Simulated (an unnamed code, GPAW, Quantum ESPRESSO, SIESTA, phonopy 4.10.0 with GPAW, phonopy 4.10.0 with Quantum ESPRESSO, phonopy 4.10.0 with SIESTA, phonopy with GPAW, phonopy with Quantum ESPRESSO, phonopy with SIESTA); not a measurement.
# LiMgI3 (Pm-3m): zone-centre modes from displaced atoms

Is this structure of LiMgI3 (Pm-3m) stable at the zone centre, and do the programs agree?

Program: Quantum ESPRESSO 7.5. Level of theory: DFT LDA, scalar-relativistic, plane waves, PseudoDojo norm-conserving pseudopotentials (first level). Results are calculated unless marked as measured.

Most raw output is cut from this account.

The structure was built from a prototype and need not be the compound's stable phase.

## 1. Starting point

It takes space group Pm-3m (No. 221, cubic). The conventional cell has a = 5.723 Å, b = 5.723 Å, c = 5.723 Å, α = 90.00°, β = 90.00°, γ = 90.00°. Nearest to Li lie 12 I at 4.05 Å. Nearest to Mg lie 6 I at 2.86 Å. Nearest to I lie 2 Mg at 2.86 Å. Farther neighbours and most contacts between anions are not listed.

## 2. A first look

A cheap run with smearing and empty bands tells whether the crystal has a gap, which sets the smearing width and the k meshes later on.

This step: DFT LDA, scalar-relativistic, plane waves, PAW; PAW set soft_1 (unnamed code).

input.yaml reads:

```yaml
crystal:
  lattice:
    - [5.7232, 0.0, 0.0]
    - [0.0, 5.7232, 0.0]
    - [0.0, 0.0, 5.7232]
  atoms:
    - { symbol: Li, position: [0.0, 0.0, 0.0] }
    - { symbol: Mg, position: [0.5, 0.5, 0.5] }
    - { symbol: I, position: [0.5, 0.5, 0.0] }
    - { symbol: I, position: [0.5, 0.0, 0.5] }
    - { symbol: I, position: [0.0, 0.5, 0.5] }
kpoints:
  mp_grid: { grid: [4, 4, 4] }
hamiltonian:
  xc: lda
  pseudopotentials: { kind: paw, paw: { folder: soft_1 }, xc_functional: pbe }
scf:
  occupations: { method: gaussian, width: 0.1 }
output:
  forces: true
  stress: true
  eigenvalues: true
```

Run with:

```
> dft run input.yaml --threads 4 --pin off --max-ram 9216MiB --backend cpu --events-out ev --progress --plain --runs-dir out
```

Wall time 1.5 s (4 threads of Intel Xeon at 2.70GHz, shared host); peak memory 0.49 GiB; 4.6 s of CPU time.

Worked out from the results:

```yaml
pressure: -1.069 GPa
gap_on_the_k_mesh: 1.066 eV
volume_per_atom: 37.49 Å³
```

A gap of 1.1 eV opens on this mesh, so the crystal is taken as an insulator; the start stands at -1.1 GPa.

## 3. Relaxing the cell, Quantum ESPRESSO LDA

A level has its own equilibrium cell, which is sought here; levels that aren't relaxed below take the first one's cell. Plane waves with PseudoDojo NC potentials: the basis doesn't move with the atoms and converges with the cutoff.

This step: DFT LDA, scalar-relativistic, plane waves, PseudoDojo norm-conserving pseudopotentials (Quantum ESPRESSO 7.5).

relax.py reads:

```python
import os
import numpy as np
from ase.io import read, write
from ase.calculators.espresso import Espresso, EspressoProfile
from ase.constraints import FixSymmetry
from ase.optimize import BFGS
from ase.filters import FrechetCellFilter

def calculator(label):
    return Espresso(profile=EspressoProfile(command='mpirun -n 4 pw.x -nk 4', pseudo_dir=os.path.abspath('pseudo')), directory=label,
                    pseudopotentials={'Li': 'Li.upf', 'Mg': 'Mg.upf', 'I': 'I.upf'}, kpts=(4, 4, 4),
                    input_data=dict(ecutwfc=88.0, ecutrho=352.0, occupations='smearing', smearing='gaussian', degauss=0.002, conv_thr=1e-10,
                                    mixing_beta=0.7, electron_maxstep=200, tprnfor=True, tstress=True, disk_io='none'))

atoms = read('POSCAR')
atoms.set_constraint(FixSymmetry(atoms, symprec=1e-3))
atoms.calc = calculator('relax')
opt = BFGS(FrechetCellFilter(atoms), trajectory='relax.traj')
if not opt.run(fmax=0.002, steps=80):
    raise RuntimeError('relaxation not converged')
print('cell', atoms.cell.cellpar().round(4), 'volume per atom', round(atoms.get_volume() / len(atoms), 4))
```

POSCAR reads:

```
Li Mg I 
 1.0000000000000000
     5.7232000000000003    0.0000000000000000    0.0000000000000000
     0.0000000000000000    5.7232000000000003    0.0000000000000000
     0.0000000000000000    0.0000000000000000    5.7232000000000003
 Li  Mg  I  
   1   1   3
Direct
  0.0000000000000000  0.0000000000000000  0.0000000000000000
  0.4999999999999999  0.4999999999999999  0.4999999999999999
  0.4999999999999999  0.4999999999999999  0.0000000000000000
  0.4999999999999999  0.0000000000000000  0.4999999999999999
  0.0000000000000000  0.4999999999999999  0.4999999999999999
```

Run with:

```
> python relax.py
```

Step by step:

| step | energy less that of the first step (eV) | volume (Å³) |
| --- | --- | --- |
| 1 | 0.0000 | 187.46 |
| 2 | -0.0024 | 187.08 |
| 3 | -0.0291 | 178.17 |
| 4 | -0.0292 | 178.71 |

| conventional cell, symmetrised | before | after | change |
| --- | --- | --- | --- |
| a (Å) | 5.723 | 5.633 | -1.6 % |
| b (Å) | 5.723 | 5.633 | -1.6 % |
| c (Å) | 5.723 | 5.633 | -1.6 % |
| volume (Å³/atom) | 37.49 | 35.74 | -4.7 % |

The relaxed structure:

```
Li Mg I
1.0
     5.63268    0.00000    0.00000
     0.00000    5.63268    0.00000
     0.00000    0.00000    5.63268
Li Mg I
1 1 3
Direct
  0.00000 0.00000 0.00000
  0.50000 0.50000 0.50000
  0.50000 0.50000 0.00000
  0.50000 0.00000 0.50000
  0.00000 0.50000 0.50000
```

Numbers from this step:

```yaml
volume_per_atom: 35.74 Å³
```

The cutoff is raised for this step, since the stress converges more slowly than the forces and a low one would shrink the cell.

## 4. Forces on displaced atoms, Quantum ESPRESSO LDA (own cell)

At the zone centre all cells move alike, so single atoms of the unit cell are moved, by 0.02 Å along the few directions that symmetry leaves unlike.

forces.py reads:

```python
import os
import numpy as np
from ase.io import read, write
from ase.calculators.espresso import Espresso, EspressoProfile
from glob import glob

def calculator(label):
    return Espresso(profile=EspressoProfile(command='mpirun -n 4 pw.x -nk 4', pseudo_dir=os.path.abspath('pseudo')), directory=label,
                    pseudopotentials={'Li': 'Li.upf', 'Mg': 'Mg.upf', 'I': 'I.upf'}, kpts=(4, 4, 4),
                    input_data=dict(ecutwfc=76.0, ecutrho=304.0, occupations='smearing', smearing='gaussian', degauss=0.002, conv_thr=1e-10,
                                    mixing_beta=0.7, electron_maxstep=200, tprnfor=True, tstress=False, disk_io='none'))

forces = []
for name in sorted(glob('POSCAR-*')):
    atoms = read(name, format='vasp')
    atoms.calc = calculator(name.replace('POSCAR', 'disp'))
    forces.append(atoms.get_forces())
    print(name, 'energy', round(atoms.get_potential_energy(), 6), 'eV  largest force', round(float(abs(forces[-1]).max()), 5), 'eV/A', flush=True)
np.save('forces.npy', np.array(forces))
```

POSCAR reads:

```
Li Mg I 
 1.0000000000000000
     5.6326814000000009    0.0000000000000000    0.0000000000000000
     0.0000000000000000    5.6326814000000009    0.0000000000000000
     0.0000000000000000    0.0000000000000000    5.6326814000000009
 Li  Mg  I  
   1   1   3
Direct
  0.0000000000000000  0.0000000000000000  0.0000000000000000
  0.5000000000000000  0.5000000000000000  0.5000000000000000
  0.5000000000000000  0.5000000000000000  0.0000000000000000
  0.5000000000000000  0.0000000000000000  0.5000000000000000
  0.0000000000000000  0.5000000000000000  0.5000000000000000
```

displace.py reads:

```python
import phonopy
from phonopy.interface.calculator import read_crystal_structure, write_supercells_with_displacements

cell, info = read_crystal_structure('POSCAR', interface_mode='vasp')
ph = phonopy.Phonopy(cell, supercell_matrix=[1, 1, 1], primitive_matrix='P')
ph.generate_displacements(distance=0.02)
write_supercells_with_displacements('vasp', ph.supercell, ph.supercells_with_displacements)
ph.save('phonopy_disp.yaml')
print(len(ph.supercells_with_displacements), 'displaced supercells of', len(ph.supercell), 'atoms')
```

Run with:

```
> python displace.py
> python forces.py
```

The largest force components lie between 0.014 and 0.079 eV/Å.

## 5. Force constants by phonopy, Quantum ESPRESSO LDA (own cell)

Forces over shifts give the constants, symmetry fills in the rest, and the drift of the forces is removed so that the acoustic modes vanish at Γ.

phonons.py reads:

```python
import numpy as np
import phonopy

ph = phonopy.load('phonopy_disp.yaml', produce_fc=False, is_nac=False)
f = np.load('forces.npy')
ph.forces = f - f.mean(axis=1, keepdims=True)
ph.produce_force_constants()
ph.symmetrize_force_constants()
ph.run_qpoints([[0, 0, 0]])
print('THz', np.round(ph.qpoints.frequencies[0], 3))
ph.set_irreps([0, 0, 0], degeneracy_tolerance=0.05)
ph.show_irreps()
```

Run with:

```
> python phonons.py
```

Numbers from this step:

* highest optical zone-centre mode (no LO-TO term): 200.6 cm⁻¹
* lowest optical zone-centre mode: -169.8 cm⁻¹

No LO-TO term; unit eigenvectors of the mass-weighted matrix. The modes at Γ (shares of kinetic energy by element, %) (negative means imaginary):

| mode | frequency (cm⁻¹) | symmetry | Li % | Mg % | I % |
| --- | --- | --- | --- | --- | --- |
| 1 | -169.8 | T1u | 97 | 0 | 3 |
| 2 | -169.8 | T1u | 97 | 0 | 3 |
| 3 | -169.8 | T1u | 97 | 0 | 3 |
| 4 | -24.9 | T2u | 0 | 0 | 100 |
| 5 | -24.9 | T2u | 0 | 0 | 100 |
| 6 | -24.9 | T2u | 0 | 0 | 100 |
| 7 | 0.0 | T1u | 2 | 6 | 92 |
| 8 | 0.0 | T1u | 2 | 6 | 92 |
| 9 | 0.0 | T1u | 2 | 6 | 92 |
| 10 | 52.4 | T1u | 1 | 22 | 76 |
| 11 | 52.4 | T1u | 1 | 22 | 76 |
| 12 | 52.4 | T1u | 1 | 22 | 76 |
| 13 | 200.6 | T1u | 0 | 72 | 28 |
| 14 | 200.6 | T1u | 0 | 72 | 28 |
| 15 | 200.6 | T1u | 0 | 72 | 28 |

Displacements in mode 1 (-169.8 cm⁻¹), the largest set to 1:
```
Li1  0.00 -0.01  1.00
Mg2  0.00  0.00  0.01
I3   0.00  0.00  0.00
I4   0.00  0.00 -0.03
I5   0.00  0.00 -0.03
```

Displacements in mode 6 (-24.9 cm⁻¹), the largest set to 1:
```
Li1  0.00  0.00  0.00
Mg2  0.00  0.00  0.00
I3  -0.06 -0.20  0.00
I4   0.06  0.00 -1.00
I5   0.00  0.20  1.00
```

The lowest optical mode at Γ is imaginary, 170i cm⁻¹.

## 6. Displaced cells, GPAW LDA dzp

Atomic orbitals (dzp) on a grid make a smaller and less complete basis than plane waves.

This step: DFT LDA, scalar-relativistic, numerical atomic orbitals (dzp), GPAW PAW setups (GPAW 26.7.0).

forces.py reads:

```python
import os
import numpy as np
from ase.io import read, write
from gpaw import GPAW, FermiDirac
from glob import glob
from ase.parallel import parprint, world

def calculator(label):
    return GPAW(mode='lcao', basis='dzp', h=0.14, xc='LDA', kpts={'size': (4, 4, 4), 'gamma': True},
                occupations=FermiDirac(0.01), convergence={'density': 1e-7}, maxiter=200, txt=label + '.txt')

forces = []
for name in sorted(glob('POSCAR-*')):
    atoms = read(name, format='vasp')
    atoms.calc = calculator(name.replace('POSCAR', 'disp'))
    forces.append(atoms.get_forces())
    parprint(name, 'energy', round(atoms.get_potential_energy(), 6), 'eV  largest force', round(float(abs(forces[-1]).max()), 5), 'eV/A', flush=True)
if world.rank == 0:
    np.save('forces.npy', np.array(forces))
```

POSCAR is that of step 4.

displace.py is that of step 4.

Run with:

```
> python displace.py
> mpirun -n 4 gpaw python forces.py
```

Numbers from this step:

| Item | Value |
| --- | --- |
| net force left over, by displaced cell | 0.00186, 0.00328, 0.00821 eV/Å |

The largest force components lie between 0.015 and 0.088 eV/Å. The forces don't sum to zero: up to 0.0082 eV/Å is left over, a ripple of the grid that the frequencies inherit.

## 7. Force constants by phonopy, GPAW LDA dzp

phonons.py is that of step 5.

Run with:

```
> python phonons.py
```

Numbers from this step:

| Item | Value |
| --- | --- |
| highest optical zone-centre mode (no LO-TO term) | 215.7 cm⁻¹ |
| lowest optical zone-centre mode | -178.8 cm⁻¹ |

No LO-TO term; unit eigenvectors of the mass-weighted matrix. The modes at Γ (shares of kinetic energy by element, %) (negative means imaginary):

| mode | frequency (cm⁻¹) | symmetry | Li % | Mg % | I % |
| --- | --- | --- | --- | --- | --- |
| 1 | -178.8 | T1u | 96 | 0 | 4 |
| 2 | -178.8 | T1u | 96 | 0 | 4 |
| 3 | -178.8 | T1u | 96 | 0 | 4 |
| 4 | -52.5 | T2u | 0 | 0 | 100 |
| 5 | -52.5 | T2u | 0 | 0 | 100 |
| 6 | -52.5 | T2u | 0 | 0 | 100 |
| 7 | -38.3 | T1u | 3 | 26 | 72 |
| 8 | -38.3 | T1u | 3 | 26 | 72 |
| 9 | -38.3 | T1u | 3 | 26 | 72 |
| 10 | 0.0 | T1u | 2 | 6 | 92 |
| 11 | 0.0 | T1u | 2 | 6 | 92 |
| 12 | 0.0 | T1u | 2 | 6 | 92 |
| 13 | 215.7 | T1u | 0 | 68 | 32 |
| 14 | 215.7 | T1u | 0 | 68 | 32 |
| 15 | 215.7 | T1u | 0 | 68 | 32 |

The highest optical mode goes from 201 cm⁻¹ in the first level to 216 cm⁻¹ in the same cell.

## 8. The two compared: Quantum ESPRESSO LDA PseudoDojo 76 (own cell) and GPAW LDA dzp

Both runs label their modes, so like is set beside like.

Numbers from this step:

| Item | Value |
| --- | --- |
| root-mean-square difference | 48.22 cm⁻¹ |
| largest difference | 90.73 cm⁻¹ |

Optical modes, paired by symmetry label. Frequencies side by side, by row:

| q (reciprocal lattice) | mode | Quantum ESPRESSO LDA PseudoDojo 76 (own cell) (cm⁻¹) | GPAW LDA dzp (cm⁻¹) |
| --- | --- | --- | --- |
| 0 0 0 | 1 | -169.8 | -178.8 |
| 0 0 0 | 2 | -169.8 | -178.8 |
| 0 0 0 | 3 | -169.8 | -178.8 |
| 0 0 0 | 4 | -24.92 | -52.54 |
| 0 0 0 | 5 | -24.92 | -52.54 |
| 0 0 0 | 6 | -24.92 | -52.54 |
| 0 0 0 | 10 | 52.43 | -38.3 |
| 0 0 0 | 11 | 52.43 | -38.3 |
| 0 0 0 | 12 | 52.43 | -38.3 |
| 0 0 0 | 13 | 200.6 | 215.7 |
| 0 0 0 | 14 | 200.6 | 215.7 |
| 0 0 0 | 15 | 200.6 | 215.7 |

The largest difference on the solved modes is 90.7 cm⁻¹, 45 % of the first level's highest frequency, on a mode that goes from 52 to 38i cm⁻¹.

## 9. Forces on displaced atoms, SIESTA LDA DZP

Strictly confined atomic orbitals (DZP) keep the basis small; forces then carry an error of the basis and a ripple from the real-space grid.

This step: DFT LDA, numerical atomic orbitals (DZP), PseudoDojo norm-conserving pseudopotentials converted to PSML (SIESTA 5.4.2).

forces.py reads:

```python
import os
import numpy as np
from ase.io import read, write
from ase.units import Rydberg
from ase.calculators.siesta import Siesta
from ase.calculators.siesta.parameters import Species
from glob import glob

def calculator(label):
    return Siesta(label='siesta', directory=label, command='mpirun -n 4 siesta < PREFIX.fdf > PREFIX.out', xc='PW92', basis_set='DZP',
                  energy_shift=0.005 * Rydberg, mesh_cutoff=800 * Rydberg, spin='non-polarized', pseudo_path=os.path.abspath('pseudo'), symlink_pseudos=True,
                  species=[Species(symbol=e, basis_set='DZP', pseudopotential=e + '.psml') for e in ['Li', 'Mg', 'I']],
                  fdf_arguments={'kgrid.MonkhorstPack': ['4 0 0 0.0', '0 4 0 0.0', '0 0 4 0.0'], 'SCF.DM.Tolerance': 1e-6, 'MaxSCFIterations': 200, 'SCF.MustConverge': True,
                                 'ElectronicTemperature': '0.01 eV', 'SCF.Mixer.Weight': 0.2, 'SCF.Mixer.History': 8, 'Diag.ParallelOverK': True, 'PAO.Polarization.NonPerturbative': True,
                                 'Grid.CellSampling': ['0.5 0.5 0.0', '0.5 0.0 0.5', '0.0 0.5 0.5']})

forces = []
for name in sorted(glob('POSCAR-*')):
    atoms = read(name, format='vasp')
    atoms.calc = calculator(name.replace('POSCAR', 'disp'))
    forces.append(atoms.get_forces())
    print(name, 'energy', round(atoms.get_potential_energy(), 6), 'eV  largest force', round(float(abs(forces[-1]).max()), 5), 'eV/A', flush=True)
np.save('forces.npy', np.array(forces))
```

POSCAR is that of step 6.

displace.py is that of step 6.

Run with:

```
> python displace.py
> python forces.py
```

Worked out from the results:

```
net force left over, by displaced cell : 0, 1.60e-4, 2.00e-5 eV/Å
```

The largest force components lie between 0.013 and 0.094 eV/Å.

## 10. Force constants by phonopy, SIESTA LDA DZP

phonons.py is that of step 7.

Run with:

```
> python phonons.py
```

Worked out from the results:

| Quantity | Value |
| --- | --- |
| highest optical zone-centre mode (no LO-TO term) | 224.9 cm⁻¹ |
| lowest optical zone-centre mode | -159.8 cm⁻¹ |

No LO-TO term; unit eigenvectors of the mass-weighted matrix. Modes at Γ, with each element's share of the kinetic energy (negative means imaginary):

| mode | frequency (cm⁻¹) | symmetry | Li % | Mg % | I % |
| --- | --- | --- | --- | --- | --- |
| 1 | -159.8 | T1u | 96 | 0 | 4 |
| 2 | -159.8 | T1u | 96 | 0 | 4 |
| 3 | -159.8 | T1u | 96 | 0 | 4 |
| 4 | -34.4 | T2u | 0 | 0 | 100 |
| 5 | -34.4 | T2u | 0 | 0 | 100 |
| 6 | -34.4 | T2u | 0 | 0 | 100 |
| 7 | 0.0 | T1u | 2 | 6 | 92 |
| 8 | 0.0 | T1u | 2 | 6 | 92 |
| 9 | 0.0 | T1u | 2 | 6 | 92 |
| 10 | 26.5 | T1u | 2 | 23 | 75 |
| 11 | 26.5 | T1u | 2 | 23 | 75 |
| 12 | 26.5 | T1u | 2 | 23 | 75 |
| 13 | 224.9 | T1u | 0 | 71 | 29 |
| 14 | 224.9 | T1u | 0 | 71 | 29 |
| 15 | 224.9 | T1u | 0 | 71 | 29 |

Displacements in mode 2 (-159.8 cm⁻¹), the largest set to 1:
```
Li1  0.00  1.00 -0.80
Mg2  0.00  0.02 -0.02
I3   0.00 -0.03  0.00
I4   0.00  0.01  0.03
I5   0.00 -0.03  0.03
```

Displacements in mode 14 (224.9 cm⁻¹), the largest set to 1:
```
Li1  0.00  0.00 -0.01
Mg2  0.00  0.07  1.00
I3   0.00  0.00 -0.27
I4   0.00 -0.02  0.04
I5   0.00  0.00  0.04
```

The highest optical mode goes from 201 cm⁻¹ in the first level to 225 cm⁻¹ in the same cell.

## 11. Side by side: Quantum ESPRESSO LDA PseudoDojo 76 (own cell) and SIESTA LDA DZP

Worked out from the results:

- root-mean-square difference: 19.05 cm⁻¹
- largest difference: 25.93 cm⁻¹

Optical modes, paired by symmetry label. Frequencies side by side, by row:

| q (reciprocal lattice) | mode | Quantum ESPRESSO LDA PseudoDojo 76 (own cell) (cm⁻¹) | SIESTA LDA DZP (cm⁻¹) |
| --- | --- | --- | --- |
| 0 0 0 | 1 | -169.8 | -159.8 |
| 0 0 0 | 2 | -169.8 | -159.8 |
| 0 0 0 | 3 | -169.8 | -159.8 |
| 0 0 0 | 4 | -24.92 | -34.4 |
| 0 0 0 | 5 | -24.92 | -34.4 |
| 0 0 0 | 6 | -24.92 | -34.4 |
| 0 0 0 | 10 | 52.43 | 26.5 |
| 0 0 0 | 11 | 52.43 | 26.5 |
| 0 0 0 | 12 | 52.43 | 26.5 |
| 0 0 0 | 13 | 200.6 | 224.9 |
| 0 0 0 | 14 | 200.6 | 224.9 |
| 0 0 0 | 15 | 200.6 | 224.9 |

The largest difference on the solved modes is 25.9 cm⁻¹, 13 % of the first level's highest frequency, on a mode that goes from 52 to 26 cm⁻¹.

## 12. The ladder

Results are set side by side.

Optical modes at the zone centre, no LO-TO term. Levels:

| level | volume (Å³/atom) | highest (cm⁻¹) | median (cm⁻¹) | lowest optical (cm⁻¹) | imaginary modes |
| --- | --- | --- | --- | --- | --- |
| Quantum ESPRESSO LDA PseudoDojo 76 (own cell) | 35.74 | 200.6 | 13.8 | -169.8 | 6 |
| GPAW LDA dzp | 35.74 | 215.7 | -45.4 | -178.8 | 9 |
| SIESTA LDA DZP | 35.74 | 224.9 | -3.9 | -159.8 | 6 |

The highest mode spans 200.6 to 224.9 cm⁻¹ over the rows.

## 13. Outcome

| Property | Result |
| --- | --- |
| space group after relaxation | Pm-3m |
| highest and lowest optical mode, Quantum ESPRESSO LDA PseudoDojo 76 (own cell) | 201 and -170 cm⁻¹ |
| highest and lowest optical mode, GPAW LDA dzp | 216 and -179 cm⁻¹ |
| highest and lowest optical mode, SIESTA LDA DZP | 225 and -160 cm⁻¹ |
| highest optical zone-centre mode (no LO-TO term) (first level) | 200.6 cm⁻¹ |

**Reading.** With Quantum ESPRESSO LDA the optical modes of LiMgI3 at the zone centre run from 170i to 201 cm⁻¹, so the structure is a saddle point at this level. Without the LO-TO term the highest polar mode is the transverse one. In the first level's cell, SIESTA LDA DZP misses Quantum ESPRESSO LDA PseudoDojo 76 by 9.5 %, and GPAW LDA dzp, the farthest, misses it by 24 % of its highest frequency (root mean square). GPAW LDA dzp and SIESTA LDA DZP stand 18 % apart by the same measure. Imaginary modes count as negative numbers here; near zero a small change of the force constants moves a frequency far, so these shares overstate differences in soft modes and another measure could rank the levels otherwise. The forces of GPAW LDA dzp don't sum to zero, a ripple of the grid, which takes part in the differences above. Every level has imaginary modes at the zone centre, so this structure is a saddle point. No LO-TO term was added to the displaced-cell results, so polar modes near Γ lack their splitting. These are harmonic frequencies at zero temperature: anharmonic shifts and linewidths and thermal expansion are left out. Spin-orbit coupling is left out, which can matter for the heavy elements here. The unnamed code's run uses PAW files made for PBE under another functional. The structure is a hypothetical one, built on a prototype.

[Host names and launcher messages were left out of these logs when they were recorded.]

[Logs are printed without paths, hosts, clocks, repeated set-up lines and the standing remarks that a program may print on its own settings, such as how far it seeks lower states.]

[Hosts, paths, dates, database ids (printed as entryN), source tags and the programs' standing remarks are cut or masked in the printed files.]
